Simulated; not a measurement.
# The 1T-ZrSe2 monolayer under a gate

Wanted: Fermi level and gate voltage of the 1T-ZrSe2 monolayer as it is charged.

Main program and level: unnamed code; plane-wave DFT, PBE-D3(BJ), built-in PAW.

## Step 1: The starting structure

The cell holds 3 atoms: 2 Se and 1 Zr. Its edges and angles: a = 3.800 Å, b = 3.800 Å, c = 37.963 Å, α = 90.0°, β = 90.0°, γ = 120.0°. Vacuum lies along c.

## Step 2: Relaxation

The starting cell is a guess, so the in-plane lattice and the atoms are relaxed first, with the slab cut off from its images along the normal.

Contents of input.yaml:

```yaml
crystal:
  lattice:
    - [3.8, 0.0, 0.0]
    - [-1.9, 3.2908965344, 0.0]
    - [0.0, 0.0, 37.9633461679]
  atoms:
    - { symbol: Se, position: [0.6666666667, 0.3333333333, 0.4543856573] }
    - { symbol: Zr, position: [0.0, 0.0, 0.5] }
    - { symbol: Se, position: [0.3333333333, 0.6666666667, 0.5456143427] }
  periodic: [true, true, false]
kpoints:
  mp_grid: { grid: [12, 12, 1] }
hamiltonian:
  xc: pbe
  dispersion: d3bj
scf:
  occupations: { method: fermi_dirac, width: 0.05 }
  convergence: { dr2_threshold: 1.0e-09 }
relax:
  f_tol: 0.004
  max_steps: 90
  cell: {}
output:
  write_potential: true
  write_density: true
  volumetric_format: npy
```

Command:

```sh
dft run input.yaml --threads 4 --pin off --max-ram 8192MiB --backend cpu --events-out ev --progress --plain --runs-dir out
```

Numbers of over 12 decimals in the logs are rounded to 6 here.

The log of the run:

```text
Warning: relax.cell: scf.convergence.dr2_threshold = 1e-9 eV is looser than the 1.65506566831e-10 eV advised for a relaxation that steers and ends on the stress (1e-10 eV for each atom of the cell: 3, times the square of relax.cell.stress_2d_tol = 0.05 N/m over 13.5 Å (the atoms' height at the walk's start and 5 Å past either face), 3.714e-2 GPa, over a crystal's default 0.05). What an SCF threshold leaves in a stress goes as its square root, and in the free energy as the threshold itself, and one threshold admits the most on a small cell: [figures from the program's tests cut] Set scf.convergence.dr2_threshold to 1.65506566831e-10 eV or tighter. [rest of the remark cut]
Engine: dft, x86_64-unknown-linux-gnu
Pseudopotentials: kind: paw
Pseudopotential: Se, paw, valence charge 16, recommended cutoff 420 eV (normal), Se.paw
Pseudopotential: Zr, paw, valence charge 12, recommended cutoff 420 eV (normal), Zr.paw
Functional definition: PBE
  parameter kappa = 0.804
  parameter beta = 0.066725
  exchange = pbe_x(kappa = kappa, mu = beta*pi^2/3)
  correlation = pbe_c(beta = beta)
Crystal: 3 atoms, lattice volume = 474.747 Å³
Basis set: ecut = 420 eV, 9307 PW (Γ), exchange–correlation on 54×54×512 points (8 copies of the dense FFT grid, shifted against one another)
Bands: 27, of which v1, the nominal top of the filled ones, is band 22 counted from 1 (21 counted from 0)
Symmetry: 12 space group operations
Space group: P-3m1 (ITA 164), of the structure as read, at distance tolerance 7.8e-5 Å
k-points: 19 of 144
Non-local potential: Se, projectors of the file, l = 0: 2, l = 1: 2, l = 2: 3, l = 3: 1
Non-local potential: Zr, projectors of the file, l = 0: 3, l = 1: 2, l = 2: 2, l = 3: 2
PAW form: soft (Blöchl's): semilocal exchange-correlation on the pseudo side does not see the compensation charge
PAW one-centre angular grid: Se, 590 points (default); XC on 64 Gauss nodes
PAW one-centre angular grid: Zr, 590 points (default); XC on 64 Gauss nodes
Initial density: superposition of atomic densities (neutral atoms: chi_scale 0, normalization atom), corrected by the library's trained network
Initial wavefunctions: pseudopotential atomic-orbital guess
Functional: x = pbe(κ = 0.804, μ = 0.219515), c = pbe(β = 0.066725)
SCF iter   1: F=—  HF=-15126.633117 eV  |F-HF|=—  |Δ(HF+E_count)|=         —  Δρ=5.63e-4  dr2=2.95e-3  ethr=1.77e-3  ⟨swp⟩=10.7  Hψ=2942  notcnv=0
preconditioner: auto → LDOS  [insulator: Δε(μ)=0.147 eV  Ē_g=7.345 eV  σ=0.050 eV  W_gap=0.60  n_scr=22 (ndim 8)  ℏωp=6.8 eV  f_vac=0.810  D(μ)=0.27/eV (n_scr^D=2)  ε∞_Penn≈1.9  β→1.0]
SCF iter   2: F=—  HF=-15126.633194 eV  |F-HF|=—  |Δ(HF+E_count)|=   7.66e-5  Δρ=7.34e-4  dr2=1.68e-2  ethr=6.70e-6  ⟨swp⟩=3.9  Hψ=1535  notcnv=0  defer=3
SCF iter   3: F=—  HF=-15126.630827 eV  |F-HF|=—  |Δ(HF+E_count)|=   2.37e-3  Δρ=3.73e-4  dr2=2.28e-3  ethr=6.70e-6  ⟨swp⟩=3.3  Hψ=1099  notcnv=0  defer=3
SCF iter   4: F=—  HF=-15126.630508 eV  |F-HF|=—  |Δ(HF+E_count)|=   3.19e-4  Δρ=4.73e-5  dr2=3.66e-5  ethr=5.18e-6  ⟨swp⟩=2.1  Hψ=633  notcnv=0  defer=3
SCF iter   5: F=—  HF=-15126.630513 eV  |F-HF|=—  |Δ(HF+E_count)|=   4.58e-6  Δρ=2.17e-5  dr2=5.25e-6  ethr=8.31e-8  ⟨swp⟩=3.9  Hψ=1214  notcnv=0  defer=3
SCF iter   6: F=—  HF=-15126.630515 eV  |F-HF|=—  |Δ(HF+E_count)|=   2.23e-6  Δρ=2.52e-6  dr2=2.21e-8  ethr=1.19e-8  ⟨swp⟩=2.3  Hψ=670  notcnv=0  defer=3
SCF iter   7: F=—  HF=-15126.630597 eV  |F-HF|=—  |Δ(HF+E_count)|=   8.24e-5  Δρ=7.26e-7  dr2=3.21e-9  ethr=5.02e-11  ⟨swp⟩=4.0  Hψ=1202  notcnv=0  defer=3
SCF iter   8: F=-15126.630597 eV  HF=-15126.630597 eV  |F-HF|=3.77e-9  |Δ(HF+E_count)|=   9.05e-9  Δρ=3.00e-7  dr2=5.32e-10  ethr=2.27e-12  ⟨swp⟩=11.3  Hψ=3518  notcnv=0
SCF 1 converged in 8 iterations: F = -15126.630597 eV  dr2 = 5.32e-10
  greatest PAW one-centre occupation: 1.000 electrons in one spin orbital (limit 2), on the Se atom at site 2 (counted from 0), in its partial waves of l = 2
relax step   1: F+E_penalty+E_count = -15126.63059727 eV  Δ(F+E_penalty+E_count) = +0.000e0 eV  max|allowed force component| = 1.419e0 eV/Å  Δτ_max = 0.0000 Å  P = -3.691 N/m  Ω = 474.747 Å³  fix = [c, alpha, beta]  reactions: c -0.000 N/m  (8 SCF iters, accepted)
Crystal: 3 atoms, lattice volume = 470.161 Å³
Basis set: ecut = 420 eV, 9235 PW (Γ), exchange–correlation on 54×54×512 points (8 copies of the dense FFT grid, shifted against one another)
Initial density: handed on by an earlier stage of this run
Initial wavefunctions: those handed on with the density
iter 1 solved again at ethr=6.10e-4 eV; its pass at ethr=3.10e-3 eV (dr2=2.68e-1 eV) is discarded
SCF iter   1: F=—  HF=-15126.897125 eV  |F-HF|=—  |Δ(HF+E_count)|=         —  Δρ=3.94e-3  dr2=2.71e-1  ethr=6.10e-4  ⟨swp⟩=1.8  Hψ=3211  notcnv=0
preconditioner: auto → Resta (q_TF=auto, 1.838 Å⁻¹)  ε∞=1.8  [insulator: Δε(μ)=0.445 eV  Ē_g=7.777 eV  σ=0.050 eV  W_gap=0.97  n_scr=22 (ndim 8)  ℏωp=6.9 eV  f_vac=0.820  D(μ)=0.02/eV (n_scr^D=0)  ε∞_Penn≈1.8  vacuum switching on, ρ_ref=4.4e-3 e/Å³]
SCF iter   2: F=—  HF=-15126.875545 eV  |F-HF|=—  |Δ(HF+E_count)|=   2.16e-2  Δρ=3.20e-3  dr2=1.43e-1  ethr=6.10e-4  ⟨swp⟩=3.7  Hψ=887  notcnv=0
SCF iter   3: F=—  HF=-15126.848773 eV  |F-HF|=—  |Δ(HF+E_count)|=   2.68e-2  Δρ=1.02e-3  dr2=4.66e-3  ethr=3.26e-4  ⟨swp⟩=3.1  Hψ=955  notcnv=0
SCF iter   4: F=—  HF=-15126.847994 eV  |F-HF|=—  |Δ(HF+E_count)|=   7.79e-4  Δρ=2.40e-4  dr2=2.75e-4  ethr=1.06e-5  ⟨swp⟩=3.3  Hψ=882  notcnv=0
SCF iter   5: F=—  HF=-15126.847997 eV  |F-HF|=—  |Δ(HF+E_count)|=   2.86e-6  Δρ=6.41e-5  dr2=1.98e-5  ethr=6.25e-7  ⟨swp⟩=3.9  Hψ=1120  notcnv=0
SCF iter   6: F=—  HF=-15126.848031 eV  |F-HF|=—  |Δ(HF+E_count)|=   3.41e-5  Δρ=1.70e-5  dr2=1.12e-6  ethr=4.50e-8  ⟨swp⟩=2.8  Hψ=788  notcnv=0
SCF iter   7: F=—  HF=-15126.848118 eV  |F-HF|=—  |Δ(HF+E_count)|=   8.67e-5  Δρ=3.91e-6  dr2=7.04e-8  ethr=2.54e-9  ⟨swp⟩=3.9  Hψ=1164  notcnv=0
SCF iter   8: F=—  HF=-15126.848118 eV  |F-HF|=—  |Δ(HF+E_count)|=   2.10e-7  Δρ=1.06e-6  dr2=6.88e-9  ethr=1.60e-10  ⟨swp⟩=3.7  Hψ=1126  notcnv=0
SCF iter   9: F=-15126.848118 eV  HF=-15126.848118 eV  |F-HF|=7.02e-10  |Δ(HF+E_count)|=   8.98e-9  Δρ=2.15e-7  dr2=4.03e-10  ethr=2.27e-12  ⟨swp⟩=11.7  Hψ=3556  notcnv=0
SCF 2 converged in 9 iterations: F = -15126.848118 eV  dr2 = 4.03e-10
relax step   2: F+E_penalty+E_count = -15126.84811801 eV  Δ(F+E_penalty+E_count) = -2.175e-1 eV  max|allowed force component| = 4.613e-1 eV/Å  Δτ_max = 0.1950 Å  P = +0.489 N/m  Ω = 470.161 Å³  energy of the carried Pulay correction = +6.284e-5 eV  fix = [c, alpha, beta]  reactions: c +0.000 N/m  (9 SCF iters, accepted)
Crystal: 3 atoms, lattice volume = 467.038 Å³
Basis set: ecut = 420 eV, 9199 PW (Γ), exchange–correlation on 54×54×512 points (8 copies of the dense FFT grid, shifted against one another)
iter 1 solved again at ethr=3.77e-5 eV; its pass at ethr=3.10e-3 eV (dr2=1.66e-2 eV) is discarded
SCF iter   1: F=—  HF=-15126.873400 eV  |F-HF|=—  |Δ(HF+E_count)|=         —  Δρ=1.02e-3  dr2=1.43e-2  ethr=3.77e-5  ⟨swp⟩=2.2  Hψ=2913  notcnv=0
preconditioner: auto → Resta (q_TF=auto, 1.840 Å⁻¹)  ε∞=1.8  [insulator: Δε(μ)=0.457 eV  Ē_g=7.837 eV  σ=0.050 eV  W_gap=0.98  n_scr=22 (ndim 8)  ℏωp=6.9 eV  f_vac=0.815  D(μ)=0.02/eV (n_scr^D=0)  ε∞_Penn≈1.8  vacuum switching on, ρ_ref=4.5e-3 e/Å³]
SCF iter   2: F=—  HF=-15126.872465 eV  |F-HF|=—  |Δ(HF+E_count)|=   9.35e-4  Δρ=8.14e-4  dr2=9.56e-3  ethr=3.26e-5  ⟨swp⟩=2.9  Hψ=851  notcnv=0
SCF iter   3: F=—  HF=-15126.870919 eV  |F-HF|=—  |Δ(HF+E_count)|=   1.55e-3  Δρ=3.14e-4  dr2=5.11e-4  ethr=2.17e-5  ⟨swp⟩=2.5  Hψ=813  notcnv=0
SCF iter   4: F=—  HF=-15126.870838 eV  |F-HF|=—  |Δ(HF+E_count)|=   8.15e-5  Δρ=8.29e-5  dr2=7.51e-5  ethr=1.16e-6  ⟨swp⟩=3.0  Hψ=855  notcnv=0
SCF iter   5: F=—  HF=-15126.870838 eV  |F-HF|=—  |Δ(HF+E_count)|=   6.28e-7  Δρ=1.85e-5  dr2=1.67e-6  ethr=1.71e-7  ⟨swp⟩=3.1  Hψ=884  notcnv=0
SCF iter   6: F=—  HF=-15126.870925 eV  |F-HF|=—  |Δ(HF+E_count)|=   8.63e-5  Δρ=5.29e-6  dr2=1.21e-7  ethr=3.81e-9  ⟨swp⟩=3.6  Hψ=1039  notcnv=0
SCF iter   7: F=—  HF=-15126.870925 eV  |F-HF|=—  |Δ(HF+E_count)|=   2.30e-7  Δρ=1.87e-6  dr2=4.81e-8  ethr=2.74e-10  ⟨swp⟩=3.1  Hψ=1036  notcnv=0
SCF iter   8: F=—  HF=-15126.870925 eV  |F-HF|=—  |Δ(HF+E_count)|=   4.36e-8  Δρ=4.48e-7  dr2=2.02e-9  ethr=1.09e-10  ⟨swp⟩=3.1  Hψ=789  notcnv=0
SCF iter   9: F=-15126.870925 eV  HF=-15126.870925 eV  |F-HF|=2.76e-10  |Δ(HF+E_count)|=   2.62e-9  Δρ=9.85e-8  dr2=1.59e-10  ethr=2.27e-12  ⟨swp⟩=11.2  Hψ=3457  notcnv=0
SCF 3 converged in 9 iterations: F = -15126.870925 eV  dr2 = 1.59e-10
relax step   3: F+E_penalty+E_count = -15126.87092501 eV  Δ(F+E_penalty+E_count) = -2.281e-2 eV  max|allowed force component| = 3.844e-2 eV/Å  Δτ_max = 0.0545 Å  P = -0.399 N/m  Ω = 467.038 Å³  energy of the carried Pulay correction = +1.060e-4 eV  fix = [c, alpha, beta]  reactions: c -0.000 N/m  (9 SCF iters, accepted)
[...]
relax step   4: F+E_penalty+E_count = -15126.87196786 eV  Δ(F+E_penalty+E_count) = -1.043e-3 eV  max|allowed force component| = 7.768e-3 eV/Å  Δτ_max = 0.0016 Å  P = -0.115 N/m  Ω = 464.486 Å³  energy of the carried Pulay correction = +1.414e-4 eV  fix = [c, alpha, beta]  reactions: c -0.000 N/m  (7 SCF iters, accepted)
[...]
relax step   5: F+E_penalty+E_count = -15126.87207862 eV  Δ(F+E_penalty+E_count) = -1.108e-4 eV  max|allowed force component| = 5.576e-4 eV/Å  Δτ_max = 0.0010 Å  P = -0.010 N/m  Ω = 463.478 Å³  energy of the carried Pulay correction = +1.555e-4 eV  fix = [c, alpha, beta]  reactions: c -0.000 N/m  (6 SCF iters, accepted)
Initial wavefunctions: pseudopotential atomic-orbital guess (no wavefunctions were taken with the density)
iter 1 solved again at ethr=6.28e-7 eV; its pass at ethr=3.10e-3 eV (dr2=2.76e-4 eV) is discarded
SCF iter   1: F=—  HF=-15126.871810 eV  |F-HF|=—  |Δ(HF+E_count)|=         —  Δρ=8.38e-6  dr2=4.73e-8  ethr=6.28e-7  ⟨swp⟩=5.9  Hψ=4782  notcnv=0
eigensolver tolerance schedule: the retry pair's looser diagonalisation over-reported the residual by 5835.18 of it (diagonalisation noise at an unbounded share of the residual, at the tolerance the schedule requests for it); recorded, not acted on — ethr = c·dr2/N_el stays at c = 1.0e-1
preconditioner: auto → Resta (q_TF=auto, 1.843 Å⁻¹)  ε∞=1.8  [insulator: Δε(μ)=0.380 eV  Ē_g=7.839 eV  σ=0.050 eV  W_gap=0.95  n_scr=22 (ndim 8)  ℏωp=6.9 eV  f_vac=0.816  D(μ)=0.04/eV (n_scr^D=0)  ε∞_Penn≈1.8  vacuum switching on, ρ_ref=4.5e-3 e/Å³]
SCF iter   2: F=—  HF=-15126.871903 eV  |F-HF|=—  |Δ(HF+E_count)|=   9.28e-5  Δρ=4.29e-6  dr2=1.26e-8  ethr=1.08e-10  ⟨swp⟩=4.8  Hψ=1588  notcnv=0
SCF iter   3: F=—  HF=-15126.871903 eV  |F-HF|=—  |Δ(HF+E_count)|=   2.65e-8  Δρ=1.43e-6  dr2=1.71e-9  ethr=2.86e-11  ⟨swp⟩=2.7  Hψ=796  notcnv=0
SCF iter   4: F=-15126.871903 eV  HF=-15126.871903 eV  |F-HF|=3.06e-10  |Δ(HF+E_count)|=   4.43e-9  Δρ=3.36e-7  dr2=8.68e-10  ethr=2.27e-12  ⟨swp⟩=16.4  Hψ=4028  notcnv=0
SCF 6 converged in 4 iterations: F = -15126.871903 eV  dr2 = 8.68e-10
relax step   6: F+E_penalty+E_count = -15126.87190312 eV  Δ(F+E_penalty+E_count) = +1.755e-4 eV  max|allowed force component| = 6.771e-4 eV/Å  Δτ_max = 0.0000 Å  P = -0.009 N/m  Ω = 463.478 Å³  fix = [c, alpha, beta]  reactions: c -0.000 N/m  stress off target by 9.04e-3 N/m on what of the cell is left free  SCF on the basis re-selected at this cell (its energy is not comparable with the rows above)  (4 SCF iters)
basis re-selected at this cell: Δ(F+E_penalty+E_count) = +1.755e-4 eV, ΔP = +0.001 N/m vs the last step (what re-selecting the basis moved, of the pressure what is left beyond the Pulay correction that the steps carried, after the strain that the cell walked since its last selection, with what the two solves' SCF thresholds leave and, on support functions, any second-order correction that the steps lacked; it is no m [...]
SCF converged after 4 iterations
Free energy (F): -15126.871903 eV
Harris-Foulkes:  -15126.871903 eV  (|F-HF|=3.06e-10)
Internal energy: -15126.871394 eV  (E = F + TS)
E sigma→0 (E₀):  -15126.871648 eV
Entropy (-TS):   -0.000510 eV (-0.170 meV/atom)
Fermi energy:    -5.354913 eV
--- Per-component energies (eV) ---
  E_band       = -1522.260812
  E_kinetic    = 570.183758
  E_local      = -117943.451453  (includes V_loc(G=0)·N_el)
  E_nonlocal   = -1114.135735
  E_hartree    = 58496.942941
  E_xc         = -371.086429
  E_vxc        = -388.470286  (∫ρ·V_xc dr)
  E_paw        = -6775.245706  (= ΣΔE_a)
  E_vpaw       = 359.725664  (= ΣTr[D̂ρ^β])
  E_aug_tail   = -0.001162  (compensation charges beyond the density's cutoff)
  E_ewald      = 52010.740865
  E_disp       = -0.818473  (pairwise vdW)
  E_smearing   = -0.000510  (= −TS)
  E_closure    = -0.000000  (closes the sum)
  Σ components = -15126.871903   (vs F -15126.871903, Δ=0.00e0)
--- Forces (eV/Å), atoms counted from 1 ---
  atom   1  Se     0.00000000    -0.00000000    -0.00067711
  atom   2  Zr    -0.00000000    -0.00000000     0.00000000
  atom   3  Se    -0.00000000     0.00000000     0.00067711
  max |Σ_I F_I| component: 4.63e-18 eV/Å
--- 2D stress c σ (N/m, compression-positive) ---
       -0.009042      -0.000000      -0.000000
       -0.000000      -0.009042       0.000000
       -0.000000       0.000000      -0.000000
  P = ½ c Tr σ = -0.0090 N/m
--- Band table (eV; the first three rows and the last of 19) ---
  k-point 0: bands = [... 18 lower, -8.0265, -6.7693, -5.5205, -5.5205, -4.4181, -4.4181, -3.8999, -1.0433, ... 1 higher]
  k-point 1: bands = [... 18 lower, -7.9926, -6.5658, -6.1205, -5.7853, -4.3501, -4.1301, -3.7305, -1.4917, ... 1 higher]
  k-point 2: bands = [... 18 lower, -7.9154, -7.1642, -6.3271, -6.2004, -4.4859, -3.6606, -3.3948, -1.9331, ... 1 higher]
  k-point 18: bands = [... 18 lower, -9.0219, -7.7235, -7.7235, -7.5811, -3.6160, -3.1120, -3.1120, -1.0952, ... 1 higher]
  the weakly bound empty levels are not read free of the cell's end (no_gap_told)
--- Relaxed structure (5 steps of the walk, 5 accepted, 1 SCFs on fresh bases) ---
  F+E_penalty+E_count = -15126.87190312 eV   max|allowed force component| = 6.771e-4 eV/Å   (the final SCF, on the basis selected at the relaxed cell)
  cell:  # Å, volume = 463.4784 Å³
    - [3.754631, 0.0, 0]
    - [-1.877315, 3.251605, 0]
    - [0, 0, 37.9633461679]
  atoms:
    - { symbol: Se, position: [0.666667, 0.333333, 0.458016] }
    - { symbol: Zr, position: [0, 0, 0.500000] }
    - { symbol: Se, position: [0.333333, 0.666667, 0.541984] }
```

Run time: 56 s. Hardware: 4 threads of Intel Xeon at 2.50GHz (Skylake/Cascade Lake), shared host; peak memory 0.92 GiB; 3.4 min of CPU time.

Step by step:

| step | energy less that of the first step (eV) | largest force component (eV/Å) | volume (Å³) |
| --- | --- | --- | --- |
| 1 | 0.0000 | 1.4191 | 474.75 |
| 2 | -0.2175 | 0.4613 | 470.16 |
| 3 | -0.2403 | 0.0384 | 467.04 |
| 4 | -0.2414 | 0.0078 | 464.49 |
| 5 | -0.2415 | 0.0006 | 463.48 |
| 6* | -0.2413 | 0.0007 | 463.48 |

Relaxation steps marked * repeat the geometry before them on a plane-wave basis chosen anew for their cell, so energy and pressure can jump there.

The run keeps the 12 symmetry operations that it works with, so distortions that break them were not tested.

| cell as run | before | after | change |
| --- | --- | --- | --- |
| a (Å) | 3.800 | 3.755 | -1.2 % |
| b (Å) | 3.800 | 3.755 | -1.2 % |

The atoms that moved most (Å, along periodic axes as changes of fractional coordinates times the final cell, across vacuum about the mean position):

```csv
atom,dx,dy,dz,length
Se3,0.000,0.000,-0.138,0.138
Se1,0.000,0.000,0.138,0.138
```

Final coordinates:

```xyz
3
Lattice="3.7546 0.0000 0.0000 -1.8773 3.2516 0.0000 0.0000 0.0000 37.9633" Properties=species:S:1:pos:R:3
Se    1.8773    1.0839   17.3878
Zr    0.0000    0.0000   18.9817
Se    0.0000    2.1677   20.5755
```

This step gave:

| Quantity | Value |
| --- | --- |
| energy at zero smearing | -15126.8716 eV |

The lattice constant a goes from 3.800 to 3.755 Å.

(Part 1 of 4 ends here.)

[Logs are printed without paths, hosts, clocks, repeated set-up lines and the standing remarks that a program may print on its own settings, such as how far it seeks lower states.]

[Hosts, paths, dates, database ids (printed as entryN), source tags and the programs' standing remarks are cut or masked in the printed files.]

[Maps of the electrostatic potential energy from the program leave out the sawtooth potential of an applied field or a dipole correction, so their vacuum need not be flat; planar profiles and work functions include it.]
